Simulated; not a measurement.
# A GaN/AlN heterostructure: alignment and tunnelling

Aim: the band alignment of GaN/AlN and what a thin layer of the second crystal passes. The lead is GaN zinc blende(111) and the layer set into it AlN zinc blende(111), on a common net of side 3.217 Å (+0.0 % and +3.4 % against typed lattice constants near PBE's). Layer spacings come from each crystal relaxed along the normal on that net, and the joins take bond lengths estimated from both crystals. The first steps treat the bulk crystals alone. LDA has lattice constants of its own, so the true strain differs. A measured valence offset exists (0.60 eV, GaN higher) and is compared at the end.

Method: LDA DFT, plane waves, PAW files, in the first sound run; inputs show where later runs differ.

### 1. The structure

Symmetry: F-43m, No. 216, cubic system. Conventional cell: a = 4.550 Å, b = 4.550 Å, c = 4.550 Å, α = 90.00°, β = 90.00°, γ = 90.00°. Nearest to Ga lie 4 N at 1.97 Å. Nearest to N lie 4 Ga at 1.97 Å. Farther neighbours and most contacts between anions are not listed.

As a file:

```cif
data_structure
_symmetry_space_group_name_H-M 'P 1'
_symmetry_Int_Tables_number 1
_cell_length_a 3.2170
_cell_length_b 3.2170
_cell_length_c 7.8814
_cell_angle_alpha 90.000
_cell_angle_beta 90.000
_cell_angle_gamma 120.000
_cell_volume 70.64
loop_
_atom_site_label
_atom_site_type_symbol
_atom_site_fract_x
_atom_site_fract_y
_atom_site_fract_z
_atom_site_occupancy
Ga1 Ga 0.00000 0.00000 0.00000 1
N2 N 0.00000 0.00000 0.25000 1
Ga3 Ga 0.33333 0.66667 0.33333 1
N4 N 0.33333 0.66667 0.58333 1
Ga5 Ga 0.66667 0.33333 0.66667 1
N6 N 0.66667 0.33333 0.91667 1
```

### 2. Relaxing along the normal, strain -0.0001, crystal GaN zinc blende(111)

The crystal is held to the common net and relaxed along the normal.

input.yaml reads:

```yaml
crystal:
  lattice:
    - [3.217, 0.0, 0.0]
    - [-1.6085, 2.786003724, 0.0]
    - [0.0, 0.0, 7.8814070448]
  atoms:
    - { symbol: Ga, position: [0.0, 0.0, 0.0] }
    - { symbol: "N", position: [0.0, 0.0, 0.25] }
    - { symbol: Ga, position: [0.3333333333, 0.6666666667, 0.3333333333] }
    - { symbol: "N", position: [0.3333333333, 0.6666666667, 0.5833333333] }
    - { symbol: Ga, position: [0.6666666667, 0.3333333333, 0.6666666667] }
    - { symbol: "N", position: [0.6666666667, 0.3333333333, 0.9166666667] }
kpoints:
  mp_grid: { grid: [8, 8, 4] }
scf:
  occupations: { method: fixed }
  max_iter: 120
hamiltonian:
  xc: lda
output: {}
relax:
  f_tol: 0.01
  max_steps: 40
  cell: { fix: [a, b, angles] }
```

Command:

```
dft run input.yaml --threads 4 --pin off --max-ram 16384MiB --backend cpu --events-out ev --progress --plain --runs-dir out
```

Numbers of over 12 decimals in the logs are rounded to 6 here.

The program printed:

```text
Engine: dft, aarch64-unknown-linux-gnu
Pseudopotentials: kind: paw
Pseudopotential: Ga, paw, valence charge 13, recommended cutoff 420 eV (normal), Ga.paw
Pseudopotential: N, paw, valence charge 5, recommended cutoff 420 eV (normal), N.paw
Functional definition: SPW92
  exchange = slater_x
  correlation = pw_c
Crystal: 6 atoms, lattice volume = 70.638 Å³
Basis set: ecut = 420 eV, 1395 PW (Γ)
Bands: 33, of which v1, the nominal top of the filled ones, is band 27 counted from 1 (26 counted from 0)
Symmetry: 18 space group operations
Space group: R3m (ITA 160), of the structure as read, at distance tolerance 4.1e-5 Å
k-points: 35 of 256 (time reversal used)
Non-local potential: Ga, projectors of the file, l = 0: 2, l = 1: 2, l = 2: 3, l = 3: 1
Non-local potential: N, projectors of the file, l = 0: 2, l = 1: 2, l = 2: 1
PAW form: soft (Blöchl's): semilocal exchange-correlation on the pseudo side does not see the compensation charge
PAW frozen core: Ga, regenerated for the run's functional, and the local potential with it (the file was generated under x = pbe(κ = 0.804, μ = 0.219515), c = pbe(β = 0.066725))
PAW frozen core: N, regenerated for the run's functional, and the local potential with it (the file was generated under x = pbe(κ = 0.804, μ = 0.219515), c = pbe(β = 0.066725))
PAW one-centre angular grid: Ga, 590 points (default); XC on 64 Gauss nodes
PAW one-centre angular grid: N, 110 points (default); XC on 64 Gauss nodes
Initial density: superposition of atomic densities (neutral atoms: chi_scale 0, normalization atom), corrected by the library's trained network
Initial wavefunctions: pseudopotential atomic-orbital guess
Functional: x = slater, c = lda
SCF iter   1: F=—  HF=-12246.128276 eV  |F-HF|=—  |Δ(HF+E_count)|=         —  Δρ=1.35e-2  dr2=1.26e-1  ethr=1.77e-3  ⟨swp⟩=4.9  Hψ=3734  notcnv=0  defer=117
preconditioner: auto → Resta (q_TF=auto, 2.609 Å⁻¹)  ε∞=5.0  [insulator: Δε(μ)=1.436 eV  Ē_g=16.226 eV  n_scr=24 (ndim 8)  ℏωp=32.5 eV  f_vac=0.001  ε∞_Penn≈5.0]
SCF iter   2: F=—  HF=-12246.093339 eV  |F-HF|=—  |Δ(HF+E_count)|=   3.49e-2  Δρ=3.56e-3  dr2=4.79e-3  ethr=2.33e-4  ⟨swp⟩=2.2  Hψ=1795  notcnv=0  defer=131
SCF iter   3: F=—  HF=-12246.091982 eV  |F-HF|=—  |Δ(HF+E_count)|=   1.36e-3  Δρ=1.64e-3  dr2=9.66e-4  ethr=8.86e-6  ⟨swp⟩=2.0  Hψ=1265  notcnv=0  defer=100
automatic band count: iteration 3 solves 32 bands in place of 33: the levels show a gap, and the empty bands left out lie too high to hold charge; the band table lists the bands solved (type scf.n_extra_bands for more)
SCF iter   4: F=—  HF=-12246.091646 eV  |F-HF|=—  |Δ(HF+E_count)|=   3.36e-4  Δρ=1.32e-4  dr2=8.80e-6  ethr=1.79e-6  ⟨swp⟩=2.2  Hψ=1555  notcnv=0  defer=99
SCF iter   5: F=—  HF=-12246.091649 eV  |F-HF|=—  |Δ(HF+E_count)|=   2.54e-6  Δρ=7.96e-5  dr2=2.74e-6  ethr=1.63e-8  ⟨swp⟩=2.0  Hψ=2049  notcnv=0  defer=12
SCF iter   6: F=—  HF=-12246.091647 eV  |F-HF|=—  |Δ(HF+E_count)|=   2.04e-6  Δρ=1.71e-5  dr2=1.58e-7  ethr=5.08e-9  ⟨swp⟩=2.0  Hψ=2046  notcnv=0  defer=12
SCF iter   7: F=-12246.091647 eV  HF=-12246.091647 eV  |F-HF|=5.40e-10  |Δ(HF+E_count)|=   1.32e-8  Δρ=3.77e-6  dr2=9.30e-9  ethr=1.85e-10  ⟨swp⟩=4.0  Hψ=4049  notcnv=0
SCF 1 converged in 7 iterations: F = -12246.091647 eV  dr2 = 9.30e-9
  greatest PAW one-centre occupation: 0.995 electrons in one spin orbital (limit 2), on the Ga atom at site 4 (counted from 0), in its partial waves of l = 2
relax step   1: F+E_penalty+E_count = -12246.09164662 eV  Δ(F+E_penalty+E_count) = +0.000e0 eV  max|allowed force component| = 9.300e-4 eV/Å  Δτ_max = 0.0000 Å  P = -11.087 GPa  Ω = 70.638 Å³  fix = [a, b, alpha, beta, gamma]  reactions: a -11.065, b -11.065 GPa  (7 SCF iters, dr2 threshold 1.00e-7 eV, accepted)
Crystal: 6 atoms, lattice volume = 68.906 Å³
Basis set: ecut = 420 eV, 1369 PW (Γ)
Initial density: handed on by an earlier stage of this run
Initial wavefunctions: those handed on with the density
iter 1 solved again at ethr=3.68e-5 eV; its pass at ethr=3.10e-3 eV (dr2=1.99e-2 eV) is discarded
SCF iter   1: F=—  HF=-12246.175252 eV  |F-HF|=—  |Δ(HF+E_count)|=         —  Δρ=5.87e-3  dr2=2.00e-2  ethr=3.68e-5  ⟨swp⟩=1.1  Hψ=5566  notcnv=0  defer=62
automatic band count: iteration 1 solves 31 bands in place of 33: the levels show a gap, and the empty bands left out lie too high to hold charge; the band table lists the bands solved (type scf.n_extra_bands for more)
preconditioner: auto → Resta (q_TF=auto, 2.620 Å⁻¹)  ε∞=5.4  [insulator: Δε(μ)=1.639 eV  Ē_g=15.692 eV  n_scr=24 (ndim 8)  ℏωp=32.9 eV  f_vac=0.000  ε∞_Penn≈5.4]
SCF iter   2: F=—  HF=-12246.169610 eV  |F-HF|=—  |Δ(HF+E_count)|=   5.64e-3  Δρ=2.11e-3  dr2=1.64e-3  ethr=3.68e-5  ⟨swp⟩=2.0  Hψ=1475  notcnv=0  defer=66
SCF iter   3: F=—  HF=-12246.169182 eV  |F-HF|=—  |Δ(HF+E_count)|=   4.28e-4  Δρ=9.33e-4  dr2=4.07e-4  ethr=3.03e-6  ⟨swp⟩=1.8  Hψ=1124  notcnv=0  defer=66
SCF iter   4: F=—  HF=-12246.169086 eV  |F-HF|=—  |Δ(HF+E_count)|=   9.60e-5  Δρ=1.59e-4  dr2=1.39e-5  ethr=7.54e-7  ⟨swp⟩=2.5  Hψ=2029  notcnv=0  defer=18
SCF iter   5: F=—  HF=-12246.169081 eV  |F-HF|=—  |Δ(HF+E_count)|=   4.46e-6  Δρ=8.85e-5  dr2=2.83e-6  ethr=2.57e-8  ⟨swp⟩=2.0  Hψ=2028  notcnv=0  defer=14
SCF iter   6: F=-12246.169079 eV  HF=-12246.169080 eV  |F-HF|=5.71e-7  |Δ(HF+E_count)|=   1.39e-6  Δρ=3.51e-5  dr2=5.25e-7  ethr=1.11e-9  ⟨swp⟩=4.5  Hψ=4186  notcnv=0
SCF 2 converged in 6 iterations: F = -12246.169079 eV  dr2 = 5.25e-7
relax step   2: F+E_penalty+E_count = -12246.16907921 eV  Δ(F+E_penalty+E_count) = -7.743e-2 eV  max|allowed force component| = 6.969e-2 eV/Å  Δτ_max = 0.0120 Å  P = -6.993 GPa  Ω = 68.906 Å³  energy of the carried Pulay correction = +6.867e-3 eV  fix = [a, b, alpha, beta, gamma]  reactions: a -9.338, b -9.338 GPa  (6 SCF iters, dr2 threshold 6.00e-7 eV, accepted)
Crystal: 6 atoms, lattice volume = 68.550 Å³
iter 1 solved again at ethr=1.52e-6 eV; its pass at ethr=3.10e-3 eV (dr2=8.23e-4 eV) is discarded
SCF iter   1: F=—  HF=-12246.173215 eV  |F-HF|=—  |Δ(HF+E_count)|=         —  Δρ=1.14e-3  dr2=8.68e-4  ethr=1.52e-6  ⟨swp⟩=2.1  Hψ=4596  notcnv=0  defer=65
automatic band count: iteration 1 solves 31 bands in place of 33: the levels show a gap, and the empty bands left out lie too high to hold charge; the band table lists the bands solved (type scf.n_extra_bands for more)
preconditioner: auto → Resta (q_TF=auto, 2.622 Å⁻¹)  ε∞=5.4  [insulator: Δε(μ)=1.606 eV  Ē_g=15.714 eV  n_scr=24 (ndim 8)  ℏωp=33.0 eV  f_vac=0.000  ε∞_Penn≈5.4]
SCF iter   2: F=—  HF=-12246.172967 eV  |F-HF|=—  |Δ(HF+E_count)|=   2.48e-4  Δρ=3.74e-4  dr2=6.52e-5  ethr=1.52e-6  ⟨swp⟩=2.0  Hψ=1471  notcnv=0  defer=65
SCF iter   3: F=—  HF=-12246.172950 eV  |F-HF|=—  |Δ(HF+E_count)|=   1.75e-5  Δρ=1.80e-4  dr2=1.72e-5  ethr=1.21e-7  ⟨swp⟩=1.0  Hψ=1085  notcnv=0  defer=1
SCF iter   4: F=—  HF=-12246.172945 eV  |F-HF|=—  |Δ(HF+E_count)|=   4.14e-6  Δρ=3.84e-5  dr2=7.83e-7  ethr=3.19e-8  ⟨swp⟩=2.1  Hψ=2027  notcnv=0  defer=2
SCF iter   5: F=-12246.172945 eV  HF=-12246.172945 eV  |F-HF|=2.39e-8  |Δ(HF+E_count)|=   6.21e-7  Δρ=1.92e-5  dr2=1.44e-7  ethr=1.11e-9  ⟨swp⟩=4.9  Hψ=4454  notcnv=0
SCF 3 converged in 5 iterations: F = -12246.172945 eV  dr2 = 1.44e-7
relax step   3: F+E_penalty+E_count = -12246.17294474 eV  Δ(F+E_penalty+E_count) = -3.866e-3 eV  max|allowed force component| = 4.078e-2 eV/Å  Δτ_max = 0.0010 Å  P = -6.064 GPa  Ω = 68.550 Å³  energy of the carried Pulay correction = +8.301e-3 eV  fix = [a, b, alpha, beta, gamma]  reactions: a -9.016, b -9.016 GPa  (5 SCF iters, dr2 threshold 6.00e-7 eV, accepted)
[...]
relax step   4: F+E_penalty+E_count = -12246.17308614 eV  Δ(F+E_penalty+E_count) = -1.414e-4 eV  max|allowed force component| = 2.135e-2 eV/Å  Δτ_max = 0.0008 Å  P = -6.057 GPa  Ω = 68.551 Å³  energy of the carried Pulay correction = +8.295e-3 eV  fix = [a, b, alpha, beta, gamma]  reactions: a -9.059, b -9.059 GPa  (3 SCF iters, dr2 threshold 1.04e-7 eV, accepted)
[...]
relax step   5: F+E_penalty+E_count = -12246.17308991 eV  Δ(F+E_penalty+E_count) = -3.771e-6 eV  max|allowed force component| = 1.120e-4 eV/Å  Δτ_max = 0.0010 Å  P = -6.078 GPa  Ω = 68.565 Å³  energy of the carried Pulay correction = +8.240e-3 eV  fix = [a, b, alpha, beta, gamma]  reactions: a -9.118, b -9.118 GPa  (4 SCF iters, dr2 threshold 2.85e-8 eV, accepted)
[...]
relax step   6: F+E_penalty+E_count = -12246.16662763 eV  Δ(F+E_penalty+E_count) = +6.462e-3 eV  max|allowed force component| = 1.115e-3 eV/Å  Δτ_max = 0.0000 Å  P = -6.212 GPa  Ω = 68.565 Å³  fix = [a, b, alpha, beta, gamma]  reactions: a -9.199, b -9.199 GPa  stress off target by 2.39e-1 GPa on what of the cell is left free  SCF on the basis re-selected at this cell (its energy is not comparable with the rows above)  (6 SCF iters)
[...]
relax step   7: F+E_penalty+E_count = -12246.16682652 eV  Δ(F+E_penalty+E_count) = -1.989e-4 eV  max|allowed force component| = 5.519e-5 eV/Å  Δτ_max = 0.0002 Å  P = -6.103 GPa  Ω = 68.523 Å³  energy of the carried Pulay correction = +1.689e-4 eV  fix = [a, b, alpha, beta, gamma]  reactions: a -9.156, b -9.156 GPa  (4 SCF iters, dr2 threshold 1.43e-7 eV, accepted)
iter 1 solved again at ethr=1.78e-8 eV; its pass at ethr=3.10e-3 eV (dr2=9.61e-6 eV) is discarded
SCF iter   1: F=—  HF=-12246.166727 eV  |F-HF|=—  |Δ(HF+E_count)|=         —  Δρ=5.60e-6  dr2=1.17e-8  ethr=1.78e-8  ⟨swp⟩=3.1  Hψ=6997  notcnv=0  defer=137
preconditioner: auto → Resta (q_TF=auto, 2.622 Å⁻¹)  ε∞=5.0  [insulator: Δε(μ)=1.600 eV  Ē_g=16.452 eV  n_scr=24 (ndim 8)  ℏωp=33.0 eV  f_vac=0.000  ε∞_Penn≈5.0]
SCF iter   2: F=—  HF=-12246.166726 eV  |F-HF|=—  |Δ(HF+E_count)|=   1.19e-6  Δρ=2.81e-6  dr2=3.23e-9  ethr=2.16e-11  ⟨swp⟩=2.1  Hψ=2045  notcnv=0  defer=58
SCF iter   3: F=—  HF=-12246.166726 eV  |F-HF|=—  |Δ(HF+E_count)|=  9.09e-12  Δρ=1.65e-6  dr2=1.24e-9  ethr=5.98e-12  ⟨swp⟩=2.6  Hψ=2100  notcnv=0  defer=58
SCF iter   4: F=—  HF=-12246.166726 eV  |F-HF|=—  |Δ(HF+E_count)|=  1.98e-10  Δρ=6.21e-7  dr2=1.66e-10  ethr=2.30e-12  ⟨swp⟩=1.0  Hψ=1103  notcnv=0  defer=58
SCF iter   5: F=-12246.166726 eV  HF=-12246.166726 eV  |F-HF|=3.64e-12  |Δ(HF+E_count)|=  2.91e-11  Δρ=1.18e-7  dr2=9.20e-12  ethr=1.00e-12  ⟨swp⟩=4.0  Hψ=4063  notcnv=0
SCF 8 converged in 5 iterations: F = -12246.166726 eV  dr2 = 9.20e-12
relax step   8: F+E_penalty+E_count = -12246.16672587 eV  Δ(F+E_penalty+E_count) = +1.007e-4 eV  max|allowed force component| = 3.760e-5 eV/Å  Δτ_max = 0.0000 Å  P = -6.105 GPa  Ω = 68.523 Å³  fix = [a, b, alpha, beta, gamma]  reactions: a -9.157, b -9.157 GPa  stress off target by 2.39e-3 GPa on what of the cell is left free  SCF on the basis re-selected at this cell (its energy is not comparable with the rows above)  (5 SCF iters)
basis re-selected at this cell: Δ(F+E_penalty+E_count) = +1.007e-4 eV, ΔP = -0.003 GPa vs the last step (what re-selecting the basis moved, of the pressure what is left beyond the Pulay correction that the steps carried, after the strain that the cell walked since its last selection, with what the two solves' SCF thresholds leave and, on support functions, any second-order correction that the steps lacked; it is no m [...]
SCF converged after 5 iterations
Free energy (F): -12246.166726 eV
Harris-Foulkes:  -12246.166726 eV  (|F-HF|=3.64e-12)
Internal energy: -12246.166726 eV  (E = F + TS)
E sigma→0 (E₀):  -12246.166726 eV
Fermi energy:    9.434051 eV
--- Per-component energies (eV) ---
  E_band       = -37.894535
  E_kinetic    = 739.713951
  E_local      = -5854.907154  (includes V_loc(G=0)·N_el)
  E_nonlocal   = 1432.472500
  E_hartree    = 2684.814735
  E_xc         = -383.108225
  E_vxc        = -402.090609  (∫ρ·V_xc dr)
  E_paw        = -6105.015601  (= ΣΔE_a)
  E_vpaw       = -1322.712648  (= ΣTr[D̂ρ^β])
  E_aug_tail   = 0.000110  (compensation charges beyond the density's cutoff)
  E_ewald      = -4765.562614
  E_core_change = 5.425572  (= ΣΔE_core)
  E_smearing   = -0.000000  (= −TS)
  E_closure    = 0.000000  (closes the sum)
  Σ components = -12246.166726   (vs F -12246.166726, Δ=0.00e0)
--- Forces (eV/Å), atoms counted from 1 ---
  atom   1  Ga    -0.00000000     0.00000000    -0.00003732
  atom   2  N      0.00000000    -0.00000000     0.00003789
  atom   3  Ga    -0.00000000     0.00000000    -0.00003732
  atom   4  N     -0.00000000    -0.00000000     0.00003789
  atom   5  Ga    -0.00000000     0.00000000    -0.00003732
  atom   6  N     -0.00000000    -0.00000000     0.00003789
  max |Σ_I F_I| component: 1.69e-6 eV/Å
--- Stress (GPa, compression-positive) ---
       -9.156931       0.000000       0.000000
        0.000000      -9.156931      -0.000000
        0.000000      -0.000000      -0.002394
  P = ⅓ Tr σ = -6.1054 GPa (-61.054 kbar)
--- Relaxed structure (6 steps of the walk, 6 accepted, 2 SCFs on fresh bases) ---
  F+E_penalty+E_count = -12246.16672587 eV   max|allowed force component| = 3.760e-5 eV/Å   (the final SCF, on the basis selected at the relaxed cell)
  cell:  # Å, volume = 68.5230 Å³
    - [3.217000, 0, 0]
    - [-1.608500, 2.786004, 0]
    - [0, 0, 7.645456]
  atoms:
    - { symbol: Ga, position: [-4.542097797895673e-19, 0, -0.00144619] }
    - { symbol: N, position: [4.542097797895673e-19, 0, 0.251446] }
    - { symbol: Ga, position: [0.333333, 0.666667, 0.331887] }
    - { symbol: N, position: [0.333333, 0.666667, 0.584780] }
    - { symbol: Ga, position: [0.666667, 0.333333, 0.665220] }
    - { symbol: N, position: [0.666667, 0.333333, 0.918113] }
```

The job ended after 13 s (4 threads of Arm Neoverse V1, shared host; peak memory 0.37 GiB; 47 s of CPU time).

The steps of the relaxation:

| step | energy less that of the first step (eV) | largest force component (eV/Å) | pressure (GPa) | volume (Å³) |
| --- | --- | --- | --- | --- |
| 1 | 0.0000 | 0.0009 | -11.09 | 70.64 |
| 2 | -0.0774 | 0.0697 | -6.99 | 68.91 |
| 3 | -0.0813 | 0.0408 | -6.06 | 68.55 |
| 4 | -0.0814 | 0.0214 | -6.06 | 68.55 |
| 5 | -0.0814 | 0.0001 | -6.08 | 68.56 |
| 6* | -0.0750 | 0.0011 | -6.21 | 68.56 |
| 7 | -0.0752 | 0.0001 | -6.10 | 68.52 |
| 8* | -0.0751 | 0.0000 | -6.11 | 68.52 |

Relaxation steps marked * repeat the geometry before them on a plane-wave basis chosen anew for their cell, so energy and pressure can jump there.

The run keeps the 18 symmetry operations that it works with, so distortions that break them were not tested.

| cell as run | before | after | change |
| --- | --- | --- | --- |
| a (Å) | 3.217 | 3.217 | +0.0 % |
| b (Å) | 3.217 | 3.217 | +0.0 % |
| c (Å) | 7.881 | 7.645 | -3.0 % |
| volume (Å³/atom) | 11.77 | 11.42 | -3.0 % |

The atoms that moved most (Å, as changes of fractional coordinates times the final cell):

| atom | dx | dy | dz | length |
| --- | --- | --- | --- | --- |
| N4 | 0.000 | 0.000 | 0.011 | 0.011 |
| Ga3 | 0.000 | 0.000 | -0.011 | 0.011 |
| Ga5 | 0.000 | 0.000 | -0.011 | 0.011 |
| N2 | 0.000 | 0.000 | 0.011 | 0.011 |
| Ga1 | 0.000 | 0.000 | -0.011 | 0.011 |
| N6 | 0.000 | 0.000 | 0.011 | 0.011 |

The relaxed structure:

```xyz
6
Lattice="3.2170 0.0000 0.0000 -1.6085 2.7860 0.0000 0.0000 0.0000 7.6455" Properties=species:S:1:pos:R:3 pbc="T T T"
Ga    0.0000    0.0000   -0.0111
N     0.0000    0.0000    1.9224
Ga    0.0000    1.8573    2.5374
N     0.0000    1.8573    4.4709
Ga    1.6085    0.9287    5.0859
N     1.6085    0.9287    7.0194
```

This step gave:

| Property | Result |
| --- | --- |
| free energy | -12246.1667 eV |
| Fermi energy | 9.434 eV |
| pressure | -6.105 GPa |

The relaxation ends with a largest force component of 3.8e-5 eV/Å.

### 3. The bulk crystal and its band edges, strain -0.0001, crystal GaN zinc blende(111)

The band edges of this cell are searched, off the mesh as well.

input.yaml reads:

```yaml
crystal:
  lattice:
    - [3.217, 0.0, 0.0]
    - [-1.6085, 2.786003724, 0.0]
    - [0.0, 0.0, 7.6454562093]
  atoms:
    - { symbol: Ga, position: [0.0, 0.0, -0.0014461861] }
    - { symbol: "N", position: [0.0, 0.0, 0.2514461861] }
    - { symbol: Ga, position: [0.3333333333, 0.6666666667, 0.3318871472] }
    - { symbol: "N", position: [0.3333333333, 0.6666666667, 0.5847795194] }
    - { symbol: Ga, position: [0.6666666667, 0.3333333333, 0.6652204806] }
    - { symbol: "N", position: [0.6666666667, 0.3333333333, 0.9181128528] }
kpoints:
  mp_grid: { grid: [12, 12, 4] }
  band_path: { path: [VBM, CBM], npoints: 24 }
scf:
  occupations: { method: fixed }
  max_iter: 120
hamiltonian:
  xc: lda
output:
  eigenvalues: true
checkpoint:
  write: GaN.run
  compress: false
  write_wavefunctions: false
```

The program printed:

```text
[...]
Crystal: 6 atoms, lattice volume = 68.523 Å³
Basis set: ecut = 420 eV, 1369 PW (Γ)
Bands: 33, of which v1, the nominal top of the filled ones, is band 27 counted from 1 (26 counted from 0)
Symmetry: 18 space group operations
[...]
k-points: 69 of 576 (time reversal used)
[...]
SCF iter   1: F=—  HF=-12246.201899 eV  |F-HF|=—  |Δ(HF+E_count)|=         —  Δρ=1.33e-2  dr2=1.16e-1  ethr=1.77e-3  ⟨swp⟩=4.9  Hψ=7383  notcnv=0  defer=234
[...]
SCF iter   7: F=-12246.167520 eV  HF=-12246.167520 eV  |F-HF|=9.35e-9  |Δ(HF+E_count)|=   5.78e-8  Δρ=5.46e-6  dr2=1.93e-8  ethr=1.85e-10  ⟨swp⟩=3.0  Hψ=5371  notcnv=0
SCF 1 converged in 7 iterations: F = -12246.167520 eV  dr2 = 1.93e-8
[...]
NSCF: frozen V_eff on 34 k-points
[...]
SCF converged after 7 iterations
Free energy (F): -12246.167520 eV
[...]
Internal energy: -12246.167520 eV  (E = F + TS)
E sigma→0 (E₀):  -12246.167520 eV
Fermi energy:    9.433823 eV
[...]
--- Band table (eV; the first three rows and the last of 69) ---
  k-point 0: bands = [... 23 lower, 8.4278, 9.2514, 9.2514, 9.4338, 11.0339, 13.4957, 13.4957, 17.9524, ... 2 higher]
  k-point 1: bands = [... 23 lower, 8.6781, 8.6781, 9.1681, 9.1681, 11.6674, 13.1894, 13.5744, 17.9915, ... 2 higher]
  k-point 2: bands = [... 23 lower, 8.9514, 8.9514, 8.9514, 8.9514, 12.5494, 12.5494, 13.5807, 18.0252, ... 2 higher]
  k-point 68: bands = [... 23 lower, 5.5803, 6.9662, 6.9662, 6.9662, 15.7981, 15.7981, 15.7981, 16.8309, ... 2 higher]
```

The job ended after 9.8 s (4 threads; peak memory 0.39 GiB; 36 s of CPU time).

This step gave:

```yaml
free_energy: -12246.1675 eV
gap_on_the_k_mesh: 1.600 eV
gap_on_path: 1.600 eV, by band count; negative where bands overlap
edge_places_on_path: 0, 0 1/A along the path
```

Levels at VBM (eV): -5.35, -5.35, -1.01, -1.01, -1.01, -1.01, -0.18, -0.18, 0.00, 1.60, 4.06, 4.06.

The searched edges give 1.60 eV, as on the mesh.

[end of part 1 of 5]

[Logs are printed without paths, hosts, clocks, repeated set-up lines and the standing remarks that a program may print on its own settings, such as how far it seeks lower states.]

[Hosts, paths, dates, database ids (printed as entryN), source tags and the programs' standing remarks are cut or masked in the printed files.]
